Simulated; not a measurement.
# Decaying states in the gap of Sr2Li2PN

Aim: relax a made-up compound, Sr2Li2PN, and see how good a tunnel barrier it would be. It is built by putting N for part of the P in the SrLiP structure of space group P6_3/mmc, with the volume rescaled by atomic radii. The parent structure comes from the Materials Project.

Calculated with an electronic-structure code; r2SCAN DFT, plane waves, PAW files, in the first sound run; inputs show where later runs differ.

The structure was built from a prototype and need not be the compound's stable phase.

## Step 1: Starting point

The structure is hexagonal, space group P-6m2 (No. 187). Conventional cell: a = 4.286 Å, b = 4.286 Å, c = 7.884 Å, α = 90.00°, β = 90.00°, γ = 120.00°. Nearest to Li lie 3 P at 2.47 Å. Li has 3 N at 2.47 Å nearest. Nearest to Sr lie 3 N at 3.16 Å and 6 Li at 3.16 Å and 3 P at 3.16 Å. N has 3 Li at 2.47 Å and 6 Sr at 3.16 Å nearest. P has 3 Li at 2.47 Å and 6 Sr at 3.16 Å nearest. It derives from SrLiP. N for part of the P in the SrLiP structure of space group P6_3/mmc. Farther neighbours and most contacts between anions are not listed.

## Step 2: Relaxing the new crystal

The substituted atoms don't fit the parent's cell, so cell and atoms relax together. A small smearing keeps the run stable in case the gap closes on the way.

input.yaml reads:

```yaml
crystal:
  lattice:
    - [4.2858075916, 0.0, 0.0]
    - [-2.1429037958, 3.71161825, 0.0]
    - [0.0, 0.0, 7.8840022924]
  atoms:
    - { symbol: Li, position: [0.3333333333, 0.6666666667, 0.25] }
    - { symbol: Li, position: [0.6666666667, 0.3333333333, 0.75] }
    - { symbol: Sr, position: [0.0, 0.0, 0.0] }
    - { symbol: Sr, position: [0.0, 0.0, 0.5] }
    - { symbol: "N", position: [0.3333333333, 0.6666666667, 0.75] }
    - { symbol: P, position: [0.6666666667, 0.3333333333, 0.25] }
kpoints:
  mp_grid: { grid: [6, 6, 4] }
scf:
  occupations: { method: gaussian, width: 0.03 }
hamiltonian:
  xc: r2scan
output:
  forces: true
  stress: true
relax:
  f_tol: 0.02
  max_steps: 60
  cell: {}
```

Run with:

```
$ dft run input.yaml --threads 2 --pin off --max-ram 4096MiB --backend cpu --events-out ev --progress --plain --runs-dir out
```

Numbers of over 12 decimals in the logs are rounded to 6 here.

What it wrote:

```text
Engine: dft, x86_64-unknown-linux-gnu
Pseudopotentials: kind: paw
Pseudopotential: Li, paw, valence charge 3, recommended cutoff 500 eV (meta_gga), Li.paw
Pseudopotential: Sr, paw, valence charge 10, recommended cutoff 500 eV (meta_gga), Sr.paw
Pseudopotential: N, paw, valence charge 5, recommended cutoff 500 eV (meta_gga), N.paw
Pseudopotential: P, paw, valence charge 5, recommended cutoff 500 eV (meta_gga), P.paw
Functional definition: r2SCAN
  parameter k0 = 0.174
  parameter k1 = 0.065
  parameter a1 = 4.9479
  exchange = r2scan_x(k0 = k0, k1 = k1, a1 = a1)
  correlation = r2scan_c
Crystal: 6 atoms, lattice volume = 125.413 Å³
Basis set: ecut = 500 eV, 3179 PW (Γ), exchange–correlation on 128×128×240 points (64 copies of the dense FFT grid, shifted against one another)
Bands: 24, of which v1, the nominal top of the filled ones, is band 18 counted from 1 (17 counted from 0)
Symmetry: 12 space group operations
Space group: P-6m2 (ITA 187), of the structure as read, at distance tolerance 5.0e-5 Å
k-points: 21 of 144 (time reversal used)
Non-local potential: Li, projectors of the file, l = 0: 3, l = 1: 2, l = 2: 1
Non-local potential: Sr, projectors of the file, l = 0: 3, l = 1: 2, l = 2: 2
Non-local potential: N, projectors of the file, l = 0: 2, l = 1: 2, l = 2: 1
Non-local potential: P, projectors of the file, l = 0: 2, l = 1: 2, l = 2: 2
PAW form: soft (Blöchl's): semilocal exchange-correlation on the pseudo side does not see the compensation charge
PAW frozen core: Sr, regenerated for the run's functional (the file was generated under x = pbe(κ = 0.804, μ = 0.219515), c = pbe(β = 0.066725))
PAW frozen core: N, regenerated for the run's functional (the file was generated under x = pbe(κ = 0.804, μ = 0.219515), c = pbe(β = 0.066725))
PAW frozen core: P, regenerated for the run's functional (the file was generated under x = pbe(κ = 0.804, μ = 0.219515), c = pbe(β = 0.066725))
PAW one-centre angular grid: Li, 302 points (default); XC on 327 of its mesh's 2665 points in the sphere
PAW one-centre angular grid: Sr, 302 points (default); XC on 160 Gauss nodes
PAW one-centre angular grid: N, 302 points (default); XC on 160 Gauss nodes
PAW one-centre angular grid: P, 302 points (default); XC on 160 Gauss nodes
Initial density: superposition of atomic densities (neutral atoms: chi_scale 0, normalization atom), corrected by the library's trained network
Initial wavefunctions: pseudopotential atomic-orbital guess
Functional: x = r2scan, c = r2scan; τ floored in thin density (d = 2e-4 eV/Å³)
SCF iter   1: F=—  HF=-8668.220236 eV  |F-HF|=—  |Δ(HF+E_count)|=         —  Δρ=6.31e-3  dr2=9.63e-2  dr2_τ=3.83e-2  ethr=1.77e-3  ⟨swp⟩=11.4  Hψ=3541  notcnv=0
preconditioner: auto → Resta (q_TF=auto, 2.216 Å⁻¹)  ε∞=4.3  [insulator: Δε(μ)=1.320 eV  Ē_g=7.341 eV  σ=0.030 eV  W_gap=1.00  n_scr=22 (ndim 8)  ℏωp=13.3 eV  f_vac=0.000  D(μ)=0.00/eV (n_scr^D=0)  ε∞_Penn≈4.3]
SCF iter   2: F=—  HF=-8668.377829 eV  |F-HF|=—  |Δ(HF+E_count)|=   1.58e-1  Δρ=4.81e-3  dr2=2.46e-2  dr2_τ=4.32e-3  ethr=2.68e-4  ⟨swp⟩=4.2  Hψ=1280  notcnv=0  defer=32
SCF iter   3: F=—  HF=-8668.376368 eV  |F-HF|=—  |Δ(HF+E_count)|=   1.46e-3  Δρ=2.13e-3  dr2=9.99e-3  dr2_τ=5.91e-4  ethr=6.83e-5  ⟨swp⟩=2.8  Hψ=765  notcnv=0  defer=11
automatic band count: iteration 3 solves 23 bands in place of 24: the levels show a gap, and the empty bands left out lie too high to hold charge; the band table lists the bands solved (type scf.n_extra_bands for more)
SCF iter   4: F=—  HF=-8668.375473 eV  |F-HF|=—  |Δ(HF+E_count)|=   8.95e-4  Δρ=8.66e-4  dr2=1.41e-3  dr2_τ=9.65e-5  ethr=2.78e-5  ⟨swp⟩=3.6  Hψ=922  notcnv=0  defer=11
SCF iter   5: F=—  HF=-8668.375343 eV  |F-HF|=—  |Δ(HF+E_count)|=   1.30e-4  Δρ=2.32e-4  dr2=1.34e-4  dr2_τ=1.82e-5  ethr=3.91e-6  ⟨swp⟩=2.0  Hψ=641  notcnv=0  defer=11
SCF iter   6: F=—  HF=-8668.375344 eV  |F-HF|=—  |Δ(HF+E_count)|=   8.93e-7  Δρ=1.20e-4  dr2=3.63e-5  dr2_τ=8.88e-7  ethr=3.71e-7  ⟨swp⟩=1.9  Hψ=560  notcnv=0  defer=11
SCF iter   7: F=—  HF=-8668.375340 eV  |F-HF|=—  |Δ(HF+E_count)|=   3.74e-6  Δρ=3.43e-5  dr2=2.85e-6  dr2_τ=5.45e-8  ethr=1.01e-7  ⟨swp⟩=2.0  Hψ=575  notcnv=0  defer=11
SCF iter   8: F=-8668.375339 eV  HF=-8668.375340 eV  |F-HF|=2.69e-8  |Δ(HF+E_count)|=   3.20e-7  Δρ=5.14e-6  dr2=4.56e-8  dr2_τ=2.12e-9  ethr=2.78e-10  ⟨swp⟩=4.9  Hψ=2328  notcnv=0
SCF 1 converged in 8 iterations: F = -8668.375339 eV  dr2 = 4.56e-8
  greatest PAW one-centre occupation: 0.999 electrons in one spin orbital (limit 2), on the Li atom at site 0 (counted from 0), in its partial waves of l = 0
relax step   1: F+E_penalty+E_count = -8668.37533947 eV  Δ(F+E_penalty+E_count) = +0.000e0 eV  max|allowed force component| = 1.207e0 eV/Å  Δτ_max = 0.0000 Å  P = -4.673 GPa  Ω = 125.413 Å³  (8 SCF iters, dr2 threshold 1.00e-7 eV, accepted)
Crystal: 6 atoms, lattice volume = 117.393 Å³
Basis set: ecut = 500 eV, 2975 PW (Γ), exchange–correlation on 128×128×240 points (64 copies of the dense FFT grid, shifted against one another)
Initial density: handed on by an earlier stage of this run
Initial wavefunctions: those handed on with the density
iter 1 solved again at ethr=2.57e-4 eV; its pass at ethr=3.10e-3 eV (dr2=9.26e-2 eV) is discarded
SCF iter   1: F=—  HF=-8668.806656 eV  |F-HF|=—  |Δ(HF+E_count)|=         —  Δρ=9.18e-3  dr2=1.02e-1  dr2_τ=2.47e0  ethr=2.57e-4  ⟨swp⟩=1.9  Hψ=3329  notcnv=0
automatic band count: iteration 1 solves 21 bands in place of 24: the levels show a gap, and the empty bands left out lie too high to hold charge; the band table lists the bands solved (type scf.n_extra_bands for more)
preconditioner: auto → Resta (q_TF=auto, 2.240 Å⁻¹)  ε∞=3.1  [insulator: Δε(μ)=1.169 eV  Ē_g=12.414 eV  σ=0.030 eV  W_gap=1.00  n_scr=22 (ndim 8)  ℏωp=18.1 eV  f_vac=0.000  D(μ)=0.00/eV (n_scr^D=0)  ε∞_Penn≈3.1]
SCF iter   2: F=—  HF=-8668.754075 eV  |F-HF|=—  |Δ(HF+E_count)|=   5.26e-2  Δρ=5.41e-3  dr2=3.06e-2  dr2_τ=3.19e-3  ethr=2.57e-4  ⟨swp⟩=4.7  Hψ=992  notcnv=0
SCF iter   3: F=—  HF=-8668.756337 eV  |F-HF|=—  |Δ(HF+E_count)|=   2.26e-3  Δρ=3.44e-3  dr2=1.29e-2  dr2_τ=2.18e-3  ethr=8.49e-5  ⟨swp⟩=3.1  Hψ=720  notcnv=0
SCF iter   4: F=—  HF=-8668.755338 eV  |F-HF|=—  |Δ(HF+E_count)|=   9.98e-4  Δρ=1.14e-3  dr2=1.17e-3  dr2_τ=1.28e-4  ethr=3.58e-5  ⟨swp⟩=2.2  Hψ=741  notcnv=0
SCF iter   5: F=—  HF=-8668.755817 eV  |F-HF|=—  |Δ(HF+E_count)|=   4.79e-4  Δρ=1.93e-4  dr2=3.99e-5  dr2_τ=3.00e-6  ethr=3.24e-6  ⟨swp⟩=2.6  Hψ=776  notcnv=0
[...]
Crystal: 6 atoms, lattice volume = 109.795 Å³
Basis set: ecut = 500 eV, 2771 PW (Γ), exchange–correlation on 128×128×240 points (64 copies of the dense FFT grid, shifted against one another)
iter 1 solved again at ethr=6.34e-5 eV; its pass at ethr=3.10e-3 eV (dr2=2.28e-2 eV) is discarded
SCF iter   1: F=—  HF=-8668.738129 eV  |F-HF|=—  |Δ(HF+E_count)|=         —  Δρ=3.18e-3  dr2=2.42e-2  dr2_τ=1.02e-1  ethr=6.34e-5  ⟨swp⟩=2.4  Hψ=3474  notcnv=0
automatic band count: iteration 1 solves 21 bands in place of 24: the levels show a gap, and the empty bands left out lie too high to hold charge; the band table lists the bands solved (type scf.n_extra_bands for more)
preconditioner: auto → Resta (q_TF=auto, 2.266 Å⁻¹)  ε∞=3.2  [insulator: Δε(μ)=1.252 eV  Ē_g=12.522 eV  σ=0.030 eV  W_gap=1.00  n_scr=22 (ndim 8)  ℏωp=18.8 eV  f_vac=0.000  D(μ)=0.00/eV (n_scr^D=0)  ε∞_Penn≈3.2]
SCF iter   2: F=—  HF=-8668.842165 eV  |F-HF|=—  |Δ(HF+E_count)|=   1.04e-1  Δρ=1.78e-3  dr2=6.16e-3  dr2_τ=1.46e-4  ethr=6.34e-5  ⟨swp⟩=3.0  Hψ=894  notcnv=0
SCF iter   3: F=—  HF=-8668.842181 eV  |F-HF|=—  |Δ(HF+E_count)|=   1.55e-5  Δρ=4.45e-4  dr2=3.17e-4  dr2_τ=2.16e-5  ethr=1.71e-5  ⟨swp⟩=2.4  Hψ=662  notcnv=0
SCF iter   4: F=—  HF=-8668.842439 eV  |F-HF|=—  |Δ(HF+E_count)|=   2.58e-4  Δρ=4.11e-4  dr2=2.43e-4  dr2_τ=2.66e-5  ethr=8.80e-7  ⟨swp⟩=2.1  Hψ=728  notcnv=0
SCF iter   5: F=—  HF=-8668.842412 eV  |F-HF|=—  |Δ(HF+E_count)|=   2.63e-5  Δρ=1.49e-4  dr2=2.84e-5  dr2_τ=3.13e-6  ethr=6.74e-7  ⟨swp⟩=2.0  Hψ=605  notcnv=0
SCF iter   6: F=—  HF=-8668.842415 eV  |F-HF|=—  |Δ(HF+E_count)|=   2.48e-6  Δρ=3.03e-5  dr2=7.41e-7  dr2_τ=1.17e-7  ethr=7.88e-8  ⟨swp⟩=2.0  Hψ=600  notcnv=0
SCF iter   7: F=-8668.842416 eV  HF=-8668.842416 eV  |F-HF|=5.42e-8  |Δ(HF+E_count)|=   6.29e-7  Δρ=9.77e-6  dr2=7.97e-8  dr2_τ=7.79e-9  ethr=1.67e-9  ⟨swp⟩=5.2  Hψ=1842  notcnv=0
SCF 3 converged in 7 iterations: F = -8668.842416 eV  dr2 = 7.97e-8
relax step   3: F+E_penalty+E_count = -8668.84241565 eV  Δ(F+E_penalty+E_count) = -8.656e-2 eV  max|allowed force component| = 5.051e-2 eV/Å  Δτ_max = 0.0261 Å  P = +0.435 GPa  Ω = 109.795 Å³  energy of the carried Pulay correction = +1.829e-3 eV  (7 SCF iters, dr2 threshold 6.00e-7 eV, accepted)
[...]
relax step   4: F+E_penalty+E_count = -8668.85252735 eV  Δ(F+E_penalty+E_count) = -1.011e-2 eV  max|allowed force component| = 9.350e-3 eV/Å  Δτ_max = 0.0072 Å  P = -0.114 GPa  Ω = 110.687 Å³  energy of the carried Pulay correction = +1.718e-3 eV  (6 SCF iters, dr2 threshold 6.00e-7 eV, accepted)
[...]
relax step   5: F+E_penalty+E_count = -8668.85266166 eV  Δ(F+E_penalty+E_count) = -1.343e-4 eV  max|allowed force component| = 2.791e-3 eV/Å  Δτ_max = 0.0015 Å  P = +0.002 GPa  Ω = 110.434 Å³  energy of the carried Pulay correction = +1.749e-3 eV  (5 SCF iters, dr2 threshold 4.67e-8 eV, accepted)
Basis set: ecut = 500 eV, 2807 PW (Γ), exchange–correlation on 120×120×240 points (64 copies of the dense FFT grid, shifted against one another)
Initial wavefunctions: pseudopotential atomic-orbital guess (no wavefunctions were taken with the density)
iter 1 solved again at ethr=5.78e-7 eV; its pass at ethr=3.10e-3 eV (dr2=2.08e-4 eV) is discarded
SCF iter   1: F=—  HF=-8668.850866 eV  |F-HF|=—  |Δ(HF+E_count)|=         —  Δρ=1.48e-4  dr2=2.27e-6  dr2_τ=1.59e-5  ethr=5.78e-7  ⟨swp⟩=4.0  Hψ=5071  notcnv=0
preconditioner: auto → Resta (q_TF=auto, 2.263 Å⁻¹)  ε∞=2.9  [insulator: Δε(μ)=1.359 eV  Ē_g=13.483 eV  σ=0.030 eV  W_gap=1.00  n_scr=22 (ndim 8)  ℏωp=18.7 eV  f_vac=0.000  D(μ)=0.00/eV (n_scr^D=0)  ε∞_Penn≈2.9]
SCF iter   2: F=—  HF=-8668.850883 eV  |F-HF|=—  |Δ(HF+E_count)|=   1.69e-5  Δρ=7.72e-5  dr2=6.68e-7  dr2_τ=1.12e-6  ethr=6.30e-9  ⟨swp⟩=2.0  Hψ=807  notcnv=0
SCF iter   3: F=—  HF=-8668.850886 eV  |F-HF|=—  |Δ(HF+E_count)|=   3.38e-6  Δρ=1.96e-5  dr2=5.85e-7  dr2_τ=6.50e-8  ethr=1.86e-9  ⟨swp⟩=2.0  Hψ=840  notcnv=0
SCF iter   4: F=—  HF=-8668.850886 eV  |F-HF|=—  |Δ(HF+E_count)|=   8.79e-8  Δρ=3.87e-6  dr2=1.13e-8  dr2_τ=1.70e-9  ethr=1.62e-9  ⟨swp⟩=2.0  Hψ=660  notcnv=0
SCF iter   5: F=—  HF=-8668.850886 eV  |F-HF|=—  |Δ(HF+E_count)|=   1.50e-9  Δρ=1.22e-6  dr2=1.91e-9  dr2_τ=6.29e-10  ethr=3.15e-11  ⟨swp⟩=2.1  Hψ=842  notcnv=0
SCF iter   6: F=—  HF=-8668.850886 eV  |F-HF|=—  |Δ(HF+E_count)|=  1.06e-10  Δρ=3.82e-7  dr2=1.72e-10  dr2_τ=1.51e-11  ethr=5.31e-12  ⟨swp⟩=2.0  Hψ=617  notcnv=0
SCF iter   7: F=-8668.850886 eV  HF=-8668.850886 eV  |F-HF|=7.28e-12  |Δ(HF+E_count)|=  3.64e-12  Δρ=6.50e-8  dr2=5.05e-12  dr2_τ=4.99e-13  ethr=1.00e-12  ⟨swp⟩=5.1  Hψ=1907  notcnv=0
SCF 6 converged in 7 iterations: F = -8668.850886 eV  dr2 = 5.05e-12
relax step   6: F+E_penalty+E_count = -8668.85088589 eV  Δ(F+E_penalty+E_count) = +1.776e-3 eV  max|allowed force component| = 2.811e-3 eV/Å  Δτ_max = 0.0000 Å  P = +0.002 GPa  Ω = 110.434 Å³  stress off target by 6.21e-3 GPa  SCF on the basis re-selected at this cell (its energy is not comparable with the rows above)  (7 SCF iters)
basis re-selected at this cell: Δ(F+E_penalty+E_count) = +1.776e-3 eV, ΔP = +0.000 GPa vs the last step (what re-selecting the basis moved, of the pressure what is left beyond the Pulay correction that the steps carried, after the strain that the cell walked since its last selection, with what the two solves' SCF thresholds leave and, on support functions, any second-order correction that the steps lacked; it is no measure of the basis error at this ecutwfc). The dense FFT grid was sized anew with the basis: this SCF ran on 30×30×60 points, the steps before it on 32×32×60, so part of this shift can come from that change (see relax.cell in the input reference). [rest of the remark cut]
SCF converged after 7 iterations
Free energy (F): -8668.850886 eV
Harris-Foulkes:  -8668.850886 eV  (|F-HF|=7.28e-12)
Internal energy: -8668.850886 eV  (E = F + TS)
E sigma→0 (E₀):  -8668.850886 eV
Fermi energy:    7.783200 eV
--- Per-component energies (eV) ---
  E_band       = -344.902972
  E_kinetic    = 735.359949
  E_local      = -1686.489954  (includes V_loc(G=0)·N_el)
  E_nonlocal   = 414.473412
  E_hartree    = 420.828395
  E_xc         = -468.285211
  E_vxc        = -537.499777  (∫ρ·V_xc dr)
  E_paw        = -6178.434613  (= ΣΔE_a)
  E_vpaw       = -140.789350  (= ΣTr[D̂ρ^β])
  E_aug_tail   = -0.000199  (compensation charges beyond the density's cutoff)
  E_vtau       = 28.386136  (kinetic-family band-sum trace: ∫τ·v_τ [+ j·A + Jᵃ·Aᵃ] dr)
  E_ewald      = -1905.890186
  E_core_change = -0.412480  (= ΣΔE_core)
  E_smearing   = -0.000000  (= −TS)
  E_closure    = 0.000000  (closes the sum)
  Σ components = -8668.850886   (vs F -8668.850886, Δ=0.00e0)
--- Forces (eV/Å), atoms counted from 1 ---
  atom   1  Li     0.00000000    -0.00000000     0.00000000
  atom   2  Li     0.00000000     0.00000000     0.00000000
  atom   3  Sr     0.00000000    -0.00000000     0.00281054
  atom   4  Sr     0.00000000    -0.00000000    -0.00281054
  atom   5  N      0.00000000     0.00000000     0.00000000
  atom   6  P     -0.00000000    -0.00000000     0.00000000
  max |Σ_I F_I| component: 1.20e-16 eV/Å
--- Stress (GPa, compression-positive) ---
        0.000513       0.000000       0.000000
        0.000000       0.000513       0.000000
        0.000000       0.000000       0.006211
  P = ⅓ Tr σ = 0.0024 GPa (0.024 kbar)
--- Relaxed structure (5 steps of the walk, 5 accepted, 1 SCFs on fresh bases) ---
  F+E_penalty+E_count = -8668.85088589 eV   max|allowed force component| = 2.811e-3 eV/Å   (the final SCF, on the basis selected at the relaxed cell)
  cell:  # Å, volume = 110.4338 Å³
    - [4.072450, 0, 0.0]
    - [-2.036225, 3.526845, 0.0]
    - [0.0, 0.0, 7.688826]
  atoms:
    - { symbol: Li, position: [0.333333, 0.666667, 0.25] }
    - { symbol: Li, position: [0.666667, 0.333333, 0.750000] }
    - { symbol: Sr, position: [0, 0, -0.020714] }
    - { symbol: Sr, position: [0, 0, 0.520714] }
    - { symbol: N, position: [0.333333, 0.666667, 0.750000] }
    - { symbol: P, position: [0.666667, 0.333333, 0.25] }
```

Wall time 26 s (2 threads of Intel Xeon Platinum 8488C (Sapphire Rapids), shared host); peak memory 0.69 GiB.

The steps of the relaxation:

```tsv
step	energy less that of the first step (eV)	largest force component (eV/Å)	pressure (GPa)	volume (Å³)
1	0.0000	1.2069	-4.67	125.41
2	-0.3805	0.4193	-3.24	117.39
3	-0.4671	0.0505	0.43	109.80
4	-0.4772	0.0094	-0.11	110.69
5	-0.4773	0.0028	0.00	110.43
6*	-0.4755	0.0028	0.00	110.43
```

Relaxation steps marked * repeat the geometry before them on a plane-wave basis chosen anew for their cell, so energy and pressure can jump there.

Forces are held to the 12 operations that the run works with; a distortion that breaks them can't arise in this run.

```tsv
conventional cell, symmetrised	before	after	change
a (Å)	4.286	4.072	-5.0 %
b (Å)	4.286	4.072	-5.0 %
c (Å)	7.884	7.689	-2.5 %
volume (Å³/atom)	20.90	18.41	-11.9 %
```

The atoms that moved most (Å, as changes of fractional coordinates times the final cell):

```tsv
atom	dx	dy	dz	length
Sr4	0.000	0.000	0.159	0.159
Sr3	0.000	0.000	-0.159	0.159
```

The relaxed structure:

```cif
data_structure
_symmetry_space_group_name_H-M 'P 1'
_symmetry_Int_Tables_number 1
_cell_length_a 4.0725
_cell_length_b 4.0725
_cell_length_c 7.6888
_cell_angle_alpha 90.000
_cell_angle_beta 90.000
_cell_angle_gamma 120.000
_cell_volume 110.43
loop_
_atom_site_label
_atom_site_type_symbol
_atom_site_fract_x
_atom_site_fract_y
_atom_site_fract_z
_atom_site_occupancy
Li1 Li 0.33333 0.66667 0.25000 1
Li2 Li 0.66667 0.33333 0.75000 1
Sr3 Sr 0.00000 0.00000 0.97929 1
Sr4 Sr 0.00000 0.00000 0.52071 1
N5 N 0.33333 0.66667 0.75000 1
P6 P 0.66667 0.33333 0.25000 1
```

Numbers from this step:

| Property | Result |
| --- | --- |
| free energy | -8668.8509 eV |
| Fermi energy | 7.783 eV |
| pressure | 0.002412 GPa |

The largest force component on a free atom ends at 0.0028 eV/Å.

## Step 3: The bulk crystal and its band edges

The energy window and the wavevectors of the next steps follow from the band edges, so these are searched first, off the mesh as well.

input.yaml reads:

```yaml
crystal:
  lattice:
    - [4.072450019, 0.0, 0.0]
    - [-2.0362250095, 3.5268451721, 0.0]
    - [0.0, 0.0, 7.688825687]
  atoms:
    - { symbol: Li, position: [0.3333333333, 0.6666666667, 0.25] }
    - { symbol: Li, position: [0.6666666667, 0.3333333333, 0.75] }
    - { symbol: Sr, position: [0.0, 0.0, -0.0207135121] }
    - { symbol: Sr, position: [0.0, 0.0, 0.5207135121] }
    - { symbol: "N", position: [0.3333333333, 0.6666666667, 0.75] }
    - { symbol: P, position: [0.6666666667, 0.3333333333, 0.25] }
kpoints:
  mp_grid: { grid: [6, 6, 4] }
  band_path: { path: [VBM, CBM], npoints: 30 }
scf:
  occupations: { method: fixed }
hamiltonian:
  xc: r2scan
output:
  eigenvalues: true
  write_potential: true
  write_density: true
  volumetric_format: npy
```

What it wrote:

```text
[...]
Crystal: 6 atoms, lattice volume = 110.434 Å³
Basis set: ecut = 500 eV, 2807 PW (Γ), exchange–correlation on 120×120×240 points (64 copies of the dense FFT grid, shifted against one another)
Bands: 24, of which v1, the nominal top of the filled ones, is band 18 counted from 1 (17 counted from 0)
Symmetry: 12 space group operations
[...]
k-points: 21 of 144 (time reversal used)
[...]
SCF iter   1: F=—  HF=-8668.651218 eV  |F-HF|=—  |Δ(HF+E_count)|=         —  Δρ=5.57e-3  dr2=6.03e-2  dr2_τ=5.30e-2  ethr=1.77e-3  ⟨swp⟩=6.3  Hψ=2533  notcnv=0  defer=69
[...]
SCF iter   8: F=-8668.850886 eV  HF=-8668.850886 eV  |F-HF|=7.64e-10  |Δ(HF+E_count)|=   4.58e-8  Δρ=1.67e-6  dr2=3.35e-9  dr2_τ=6.78e-10  ethr=2.78e-10  ⟨swp⟩=15.8  Hψ=3330  notcnv=0
SCF 1 converged in 8 iterations: F = -8668.850886 eV  dr2 = 3.35e-9
[...]
NSCF: frozen V_eff on 28 k-points
[...]
SCF converged after 8 iterations
Free energy (F): -8668.850886 eV
[...]
Internal energy: -8668.850886 eV  (E = F + TS)
E sigma→0 (E₀):  -8668.850886 eV
Fermi energy:    7.103266 eV
[...]
--- Band table (eV; the first three rows and the last of 21) ---
  k-point 0: bands = [... 14 lower, 6.0598, 6.8542, 7.1033, 7.1033, 8.4627, 10.2651, 10.4510, 10.4510, ... 2 higher]
  k-point 1: bands = [... 14 lower, 6.1264, 6.1264, 6.9823, 6.9823, 9.2788, 10.5292, 10.6451, 10.6451, ... 2 higher]
  k-point 2: bands = [... 14 lower, 6.2140, 6.2140, 6.8436, 6.8436, 10.2272, 10.8409, 11.0466, 11.1563, ... 2 higher]
  k-point 20: bands = [... 14 lower, 5.3254, 5.3501, 5.7675, 6.2145, 9.3500, 9.7709, 11.7698, 12.2534, ... 2 higher]
```

Wall time 12 s (2 threads); peak memory 0.59 GiB; 23 s of CPU time.

Numbers from this step:

```yaml
fermi_energy: 7.103 eV
gap_on_the_k_mesh: 1.359 eV
gap_on_path: 1.359 eV, by band count; negative where bands overlap
direct_gap_on_path: 1.359 eV
edge_places_on_path: 0, 0 1/A along the path
```

Levels at VBM (eV): -3.18, -1.04, -1.04, -0.25, 0.00, 0.00, 1.36, 3.16, 3.35, 3.35, 4.15, 4.15.

The searched edges give 1.36 eV, as on the mesh.

[end of part 1 of 2]

[Logs are printed without paths, hosts, clocks, repeated set-up lines and the standing remarks that a program may print on its own settings, such as how far it seeks lower states.]

[Hosts, paths, dates, database ids (printed as entryN), source tags and the programs' standing remarks are cut or masked in the printed files.]
